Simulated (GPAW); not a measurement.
**Te2W (bilayer of trigonal-prismatic sheets, stacked parallel): G0W0 on several meshes in GPAW**

How does the mesh move the gap of Te2W (bilayer of trigonal-prismatic sheets, stacked parallel)?

Main program and level: GPAW 26.7.0; LDA and many-body steps on it, plane waves.

**1. The structure**

The cell holds 6 atoms: 2 W and 4 Te. Cell: a = 3.466 Å, b = 3.466 Å, c = 21.500 Å, α = 90.0°, β = 90.0°, γ = 120.0°. It derives from Te2W. Vacuum lies along c.

Structure file:

```xyz
6
Lattice="3.4660 0.0000 0.0000 -1.7330 3.0016 0.0000 0.0000 0.0000 21.5000" Properties=species:S:1:pos:R:3
W     0.0000    2.0011    7.2909
Te    1.7330    1.0005    9.0903
Te    1.7330    1.0005    5.4951
W     3.4660    0.0000   14.2080
Te    0.0000    2.0011   16.0049
Te    0.0000    2.0011   12.4108
```

The structure was relaxed with LDA. The runs that relaxed it are not among those shown. Spin-orbit coupling is left out unless a step names it.

**2. Empty states on the mesh, 9×9×1 mesh, 373 bands**

This step: GPAW 26.7.0; DFT, LDA, plane waves, PAW.

The sums over transitions need many empty states on a uniform mesh; this step solves for them.

File run.py:

```python
import json
import numpy as np
from gpaw.mpi import world
from gpaw import GPAW

calc = GPAW('gs.gpw').fixed_density(kpts={'size': (9, 9, 1), 'gamma': True},
    parallel={'domain': 1, 'band': 1},
    txt='nscf.txt')
calc.diagonalize_full_hamiltonian(nbands=373)
calc.write('full.gpw', mode='all')
res = {}
kpts = calc.get_ibz_k_points()
res['kpts'] = kpts
res['eigenvalues'] = [calc.get_eigenvalues(kpt=k) for k in range(len(kpts))]
res['n_electrons'] = calc.get_number_of_electrons()

if world.rank == 0:
    with open('result.json', 'w') as f:
        json.dump(res, f, default=lambda x: x.tolist())
```

Command:

```sh
$ mpirun -n 8 gpaw python run.py
```

Numbers of over 12 decimals in the logs are rounded to 6 here.

What it wrote:

```text
Diagonalizing LCAO Hamiltonian
Converting LCAO to pw mode
convergence criteria:
- Maximum integral of absolute [eigenst]ate change: 4e-08 eV^2 / valence electron
maximum number of iterations: 100

SCF iterations
|iter     |     time |      energy | eigst |  dens |
|iter:   1|  |             | +0.29 |       |
|iter:   2|  |             | -1.15 |       |
|iter:   3|  |             | -2.17 |       |
[...]
|iter:  28|  |             | -7.18 |       |
|iter:  29|  |             | -7.28 |       |
|iter:  30|  |             | -7.41c|       |
SCF steps: 30
  __  _  _
 | _ |_)|_||  |
 |__||  | ||/\| - 26.7.0

Input parameters:
  mode=PW(ecut=450.000000),
  convergence={'density': 1e-06, 'bands': -3},
  gpts=array([ 18,  18, 108]),
  kpts=MonkhorstPack(size=(9, 9, 1), gamma=True),
  maxiter=100,
  nbands=35,
  occupations=Occupations(name='fermi-dirac', width=0.001, fixmagmom=False),
  parallel={'domain': 1, 'band': 1},
  xc=XC(name='LDA')
Matrix size: 4761x4761
# Writing to full.gpw (mode='all')
  [... matrices ...]

timing:  # [seconds]
  Total: 355.624  # ━━━━━━━━━━━━━━━━━━━━━━━━━━━━━━━━━━━━━━━━━━━━━━━━━━━━━━━━━
```

It took 6.4 min on 8 MPI ranks of Arm Neoverse V1, shared host; peak memory 14 GiB.

Numbers from this step:

```yaml
gap: 1.174 eV
k_of_the_valence_top: 0.3333, 0.3333, 0
k_of_the_conduction_bottom: 0.3333, 0.3333, 0
least_direct_gap: 1.174 eV
k_points_computed: 12
lowest_point_of_the_top_converged_band_above_the_valence_top: 70.2903 eV
```

On this mesh the gap is 1.174 eV.

**3. 9×9×1**

G0W0 replaces the xc potential by the self-energy, built once from these orbitals. Only a window of levels is corrected, while the sums run over the empty bands that the input names.

This step: G0W0 on LDA, plane waves, PAW.

File run.py:

```python
import json
import numpy as np
from gpaw.mpi import world
from gpaw.response.g0w0 import G0W0

gw = G0W0('full.gpw',
    filename='gw',
    kpts=[0, 6],
    bands=(24, 28),
    ecut=48,
    nbands=168,
    truncation='2D',
    integrate_gamma='sphere',
    q0_correction=True,
    frequencies={'type': 'nonlinear', 'domega0': 0.15, 'omega2': 15.0},
    eta=0.1,
    nblocksmax=True)
gw.calculate()
res = {mode: {k: v for k, v in r.items() if k != 'sigma_eskwn'}
       for mode, r in gw.all_results.items()}

if world.rank == 0:
    with open('result.json', 'w') as f:
        json.dump(res, f, default=lambda x: x.tolist())
```

Command:

```sh
$ mpirun -n 8 gpaw python run.py
```

What it wrote:

```text
Using integrator: PointIntegrator
NonLinearFrequencyDescriptor(from 0.000 to 113.435 eV, 184 points)
Nonperiodic BCs:  [False False  True]
Using integrator: PointIntegrator
NonLinearFrequencyDescriptor(from 0.000 to 113.435 eV, 184 points)
Nonperiodic BCs:  [False False  True]
Applying analytical 2D correction to W:
    Evaluating Gamma point contribution to W on a 27x27x1 grid
  ___  _ _ _
 |   || | | |
 | | || | | |
 |__ ||_____|
 |___|

BZ k-points: Symmetries present (total): 6

  [... matrices ...]
81 k-points: 9 x 9 x 1 Monkhorst-Pack grid
12 k-points in the irreducible part of the Brillouin zone
       k-points in crystal coordinates                weights
   0:     0.00000000    0.00000000    0.00000000          1/81
   1:     0.11111111    0.00000000    0.00000000          6/81
   2:     0.22222222   -0.11111111    0.00000000          6/81
   3:     0.22222222    0.00000000    0.00000000          6/81
   4:     0.33333333   -0.11111111    0.00000000         12/81
   5:     0.33333333    0.00000000    0.00000000          6/81
   6:     0.33333333    0.33333333    0.00000000          2/81
   7:     0.44444444   -0.22222222    0.00000000          6/81
   8:     0.44444444   -0.11111111    0.00000000         12/81
   9:     0.44444444    0.00000000    0.00000000          6/81
          ...
  11:     0.44444444    0.44444444    0.00000000          6/81

Distributing spins, k-points and bands (1 x 2 x 4) over 1 process
Number of blocks: 8

Quasi particle states:
k-points (IBZ indices): [0, 6]
Band range: (24, 28)
  [... matrices ...]
Computational parameters:
Plane wave cut-off: 48 eV
Number of bands: 168
Coulomb cutoff: 2D
Broadening: 0.1 eV

fxc modes: GW
Kernel: RPA
Using full-frequency real axis integration
Summing all q:

Calculating screened Coulomb potential
2D Coulomb truncation
NonLinearFrequencyDescriptor(from 0.000 to 113.435 eV, 184 points)
Removing empty qpoint cache files...

Calculating chi0 body with:
    Ground state adapter containing:
    Number of spins: 1
    Number of kpoints: 81
    Number of irreducible kpoints: 12
    Number of completely occupied states: 26
    Number of partially occupied states: 26
    Occupied states memory: 13.88232421875 M / cpu

    Linear response parametrization:
    q_c: [0.0, 0.0, 0.0]
    Number of frequency points: 184
    Planewave cutoff: 48.0
    Number of bands: 168
    Number of planewaves: 139
    Broadening (eta): 0.1
    comm.size: 8
    kncomm.size: 1
    blockcomm.size: 8

    Memory estimate of potentially large arrays:
        chi0_wGG: 6.780746 M / cpu
Integrating chi0 body.

Symmetries of q_c:
    Direct symmetries (Uq -> q): 6
    Indirect symmetries (TUq -> q): 6
In total 12 allowed symmetries.

  [... matrices ...]
12 groups of equivalent kpoints. 85.185185% reduction.

Integral kind: spectral function
Integrating chi0 head and wings.

Symmetries of q_c:
    Direct symmetries (Uq -> q): 6
    Indirect symmetries (TUq -> q): 6
In total 12 allowed symmetries.

  [... matrices ...]
12 groups of equivalent kpoints. 85.185185% reduction.

Integral kind: spectral function wings

Calculating chi0 body with:
    Ground state adapter containing:
    Number of spins: 1
    Number of kpoints: 81
    Number of irreducible kpoints: 12
    Number of completely occupied states: 26
    Number of partially occupied states: 26
[... the further q-points ...]

Results:
f:      Occupation numbers
eps:     KS-eigenvalues [eV]
vxc:     KS vxc [eV]
exx:     Exact exchange [eV]
sigma:   Self-energies [eV]
dsigma:  Self-energy derivatives
Z:       Renormalization factors
qp:      QP-energies [eV]

k-point 0 (0): (0.000, 0.000, 0.000)                GW
band       f     eps     vxc     exx   sigma  dsigma       Z      qp
                                                                   GW
  24   1.000   2.935 -16.547 -17.406   1.433  -0.371   0.729   3.354
  25   1.000   3.761 -17.871 -18.209   1.102  -0.342   0.745   4.331
  26   0.000   7.019 -17.206 -12.676  -3.015  -0.351   0.740   8.140
  27   0.000   7.019 -17.206 -12.676  -3.015  -0.351   0.740   8.140

k-point 1 (6): (0.333, 0.333, 0.000)                GW
band       f     eps     vxc     exx   sigma  dsigma       Z      qp
                                                                   GW
  24   1.000   3.690 -17.488 -17.447   0.754  -0.358   0.736   4.275
  25   1.000   3.780 -17.657 -17.582   0.740  -0.358   0.737   4.381
  26   0.000   4.953 -19.330 -15.018  -2.725  -0.360   0.735   6.120
  27   0.000   5.012 -19.337 -15.051  -2.697  -0.361   0.735   6.179
```

Wall time 7.4 min (8 MPI ranks); peak memory 4.1 GiB.

This step gave:

- G0W0 gap on the points computed: 1.739 eV
- least direct G0W0 gap on the computed points: 1.739 eV
- Z at the valence top: 0.7366
- Z at the conduction bottom: 0.7351
- starting gap on the mesh: 1.174 eV
- k of the valence top: 0.3333, 0.3333, 0
- k of the conduction bottom: 0.3333, 0.3333, 0

The gap on the mesh goes from 1.17 eV to 1.74 eV, a correction of +0.57 eV.

**4. Empty states on the mesh, 6×6×1 mesh, 178 bands**

This step: DFT, LDA, plane waves, PAW.

File run.py:

```python
import json
import numpy as np
from gpaw.mpi import world
from gpaw import GPAW

calc = GPAW('gs.gpw').fixed_density(kpts={'size': (6, 6, 1), 'gamma': True},
    nbands=207,
    convergence={'bands': 178},
    update_fermi_level=True,
    txt='nscf.txt')
calc.write('full.gpw', mode='all')
res = {}
kpts = calc.get_ibz_k_points()
res['kpts'] = kpts
res['eigenvalues'] = [calc.get_eigenvalues(kpt=k) for k in range(len(kpts))]
res['n_electrons'] = calc.get_number_of_electrons()

if world.rank == 0:
    with open('result.json', 'w') as f:
        json.dump(res, f, default=lambda x: x.tolist())
```

Command:

```sh
$ mpirun -n 8 gpaw python run.py
```

What it wrote:

```text
Diagonalizing LCAO Hamiltonian
Converting LCAO to pw mode
convergence criteria:
- Maximum integral of absolute [eigenst]ate change: 4e-08 eV^2 / valence electron
maximum number of iterations: 100

SCF iterations
|iter     |     time |      energy | eigst |  dens |
|iter:   1|  |             | +3.87 |       |
|iter:   2|  |             | +2.68 |       |
|iter:   3|  |             | +1.61 |       |
[...]
|iter:  14|  |             | -7.10 |       |
|iter:  15|  |             | -7.39 |       |
|iter:  16|  |             | -7.89c|       |
SCF steps: 16
  __  _  _
 | _ |_)|_||  |
 |__||  | ||/\| - 26.7.0

Input parameters:
  mode=PW(ecut=450.000000),
  convergence={'bands': 178},
  gpts=array([ 18,  18, 108]),
  kpts=MonkhorstPack(size=(6, 6, 1), gamma=True),
  maxiter=100,
  nbands=207,
  occupations=Occupations(name='fermi-dirac', width=0.001, fixmagmom=False),
  parallel={},
  xc=XC(name='LDA')
# Writing to full.gpw (mode='all')
  [... matrices ...]

timing:  # [seconds]
  Total: 0.202  # ━━━━━━━━━━━━━━━━━━━━━━━━━━━━━━━━━━━━━━━━━━━━━━━━━━━━━━━━━━━
```

Wall time 96 s (8 MPI ranks); peak memory 1.7 GiB.

Numbers from this step:

* gap: 1.174 eV
* k of the valence top: 0.3333, 0.3333, 0
* k of the conduction bottom: 0.3333, 0.3333, 0
* least direct gap: 1.174 eV
* k points computed: 7
* lowest point of the top converged band, above the valence top: 39.30 eV

On this mesh the gap is 1.174 eV.

**5. 6×6×1**

This step: G0W0 on LDA, plane waves, PAW.

File run.py:

```python
import json
import numpy as np
from gpaw.mpi import world
from gpaw.response.g0w0 import G0W0

gw = G0W0('full.gpw',
    filename='gw',
    kpts=[0, 4],
    bands=(24, 28),
    ecut=48,
    nbands=168,
    truncation='2D',
    integrate_gamma='sphere',
    q0_correction=True,
    frequencies={'type': 'nonlinear', 'domega0': 0.15, 'omega2': 15.0},
    eta=0.1,
    nblocksmax=True)
gw.calculate()
res = {mode: {k: v for k, v in r.items() if k != 'sigma_eskwn'}
       for mode, r in gw.all_results.items()}

if world.rank == 0:
    with open('result.json', 'w') as f:
        json.dump(res, f, default=lambda x: x.tolist())
```

Command:

```sh
$ mpirun -n 8 gpaw python run.py
```

What it wrote:

```text
Using integrator: PointIntegrator
NonLinearFrequencyDescriptor(from 0.000 to 113.435 eV, 184 points)
Nonperiodic BCs:  [False False  True]
Using integrator: PointIntegrator
NonLinearFrequencyDescriptor(from 0.000 to 113.435 eV, 184 points)
Nonperiodic BCs:  [False False  True]
Applying analytical 2D correction to W:
    Evaluating Gamma point contribution to W on a 39x39x1 grid
  ___  _ _ _
 |   || | | |
 | | || | | |
 |__ ||_____|
 |___|

BZ k-points: Symmetries present (total): 6

  [... matrices ...]
36 k-points: 6 x 6 x 1 Monkhorst-Pack grid + [1/12,1/12,0.000000]
7 k-points in the irreducible part of the Brillouin zone
       k-points in crystal coordinates                weights
   0:     0.00000000    0.00000000    0.00000000          1/36
   1:     0.16666667    0.00000000    0.00000000          6/36
   2:     0.33333333   -0.16666667    0.00000000          6/36
   3:     0.33333333    0.00000000    0.00000000          6/36
   4:     0.33333333    0.33333333    0.00000000          2/36
   5:     0.50000000    0.33333333    0.00000000         12/36
   6:     0.50000000    0.50000000    0.00000000          3/36

Distributing spins, k-points and bands (1 x 2 x 4) over 1 process
Number of blocks: 8

Quasi particle states:
k-points (IBZ indices): [0, 4]
Band range: (24, 28)
  [... matrices ...]
Computational parameters:
Plane wave cut-off: 48 eV
Number of bands: 168
Coulomb cutoff: 2D
Broadening: 0.1 eV

fxc modes: GW
Kernel: RPA
Using full-frequency real axis integration
Summing all q:

Calculating screened Coulomb potential
2D Coulomb truncation
NonLinearFrequencyDescriptor(from 0.000 to 113.435 eV, 184 points)
Removing empty qpoint cache files...

Calculating chi0 body with:
    Ground state adapter containing:
    Number of spins: 1
    Number of kpoints: 36
[...]
q_c: [1.3877787807814457e-17, 1.3877787807814457e-17, 0.0]
    Number of frequency points: 184
    Planewave cutoff: 48.0
    Number of bands: 168
    Number of planewaves: 139
    Broadening (eta): 0.1
    comm.size: 8
    kncomm.size: 1
    blockcomm.size: 8

    Memory estimate of potentially large arrays:
        chi0_wGG: 6.780746 M / cpu
Integrating chi0 body.

Symmetries of q_c:
    Direct symmetries (Uq -> q): 6
    Indirect symmetries (TUq -> q): 6
In total 12 allowed symmetries.

  [... matrices ...]
7 groups of equivalent kpoints. 80.555556% reduction.

Integral kind: spectral function
Integrating chi0 head and wings.

Symmetries of q_c:
    Direct symmetries (Uq -> q): 6
    Indirect symmetries (TUq -> q): 6
In total 12 allowed symmetries.

  [... matrices ...]
7 groups of equivalent kpoints. 80.555556% reduction.

Integral kind: spectral function wings

Calculating chi0 body with:
    Ground state adapter containing:
    Number of spins: 1
    Number of kpoints: 36
    Number of irreducible kpoints: 7
    Number of completely occupied states: 26
    Number of partially occupied states: 26
[... the further q-points ...]

Results:
f:      Occupation numbers
eps:     KS-eigenvalues [eV]
vxc:     KS vxc [eV]
exx:     Exact exchange [eV]
sigma:   Self-energies [eV]
dsigma:  Self-energy derivatives
Z:       Renormalization factors
qp:      QP-energies [eV]

k-point 0 (0): (0.000, 0.000, 0.000)                GW
band       f     eps     vxc     exx   sigma  dsigma       Z      qp
                                                                   GW
  24   1.000   2.935 -16.547 -17.404   1.503  -0.380   0.724   3.403
  25   1.000   3.761 -17.871 -18.184   1.165  -0.349   0.741   4.393
  26   0.000   7.019 -17.206 -12.694  -3.097  -0.355   0.738   8.064
[...]
k-point 1 (4): (0.333, 0.333, 0.000)                GW
band       f     eps     vxc     exx   sigma  dsigma       Z      qp
                                                                   GW
[...]
26   0.000   4.953 -19.330 -14.942  -2.909  -0.374   0.728   6.030
  27   0.000   5.012 -19.337 -14.973  -2.887  -0.375   0.727   6.087
```

Elapsed: 2.6 min, on 8 MPI ranks; peak memory 3 GiB; 16 min of CPU time.

Numbers from this step:

```yaml
g0w0_gap_on_the_points_computed: 1.589 eV
least_direct_g0w0_gap_on_the_computed_points: 1.589 eV
z_at_the_valence_top: 0.7321
z_at_the_conduction_bottom: 0.7279
starting_gap_on_the_mesh: 1.174 eV
k_of_the_valence_top: 0.3333, 0.3333, 0
k_of_the_conduction_bottom: 0.3333, 0.3333, 0
```

Against G0W0 in GPAW (9×9×1 mesh, 168 bands, screening to 48 eV, full frequency, Hilbert transform), the gap moves by −0.150 eV.

**6. The runs together**

Times are wall times on 8 MPI ranks of Arm Neoverse V1, shared host. The host was busy with other work, so they are no guide to cost.

| run | mesh | bands | screening cutoff (eV) | DFT gap (eV) | gap on the mesh (eV) | direct (eV) | time |
| --- | --- | --- | --- | --- | --- | --- | --- |
| 9×9×1 | 9×9×1 | 168 | 48 | 1.174 | 1.739 | 1.739 | 7.4 min |
| 6×6×1 | 6×6×1 | 168 | 48 | 1.174 | 1.589 | 1.589 | 2.6 min |

**7. Results**

- 9×9×1: 1.739 eV
- 6×6×1: 1.589 eV
- known limits: not at the basis limit; no spin-orbit coupling

What this shows: 6×6×1: −0.150 eV against 9×9×1. Bands and cutoff are finite, so the gap is not at the basis limit. The miss can reach some tenths of an eV and take either sign; the mesh is an error of its own. These stock PAW sets were not made for GW; the filled d or f shell of Te and W lies in the frozen core, which bears on start and correction. In the G0W0 runs levels were corrected at 2 k points alone, so a gap called «on the mesh» is the least over those, and an edge elsewhere would be missed. A denser mesh or path gives a starting gap of 1.12 eV: the GW mesh misses a band edge, so its gaps are not the fundamental one. The many-body steps are scalar-relativistic: spin-orbit coupling is not in them.

[Paths, hosts, dates, memory and timing lines, banners, echoed tables and standing remarks are left out of the program output.]

[Logs are printed without paths, hosts, clocks, repeated set-up lines and the standing remarks that a program may print on its own settings, such as how far it seeks lower states.]

[Runs of the session that timed out or met a known fault of the program may be left out.]

[Hosts, paths, dates, database ids (printed as entryN), source tags and the programs' standing remarks are cut or masked in the printed files.]
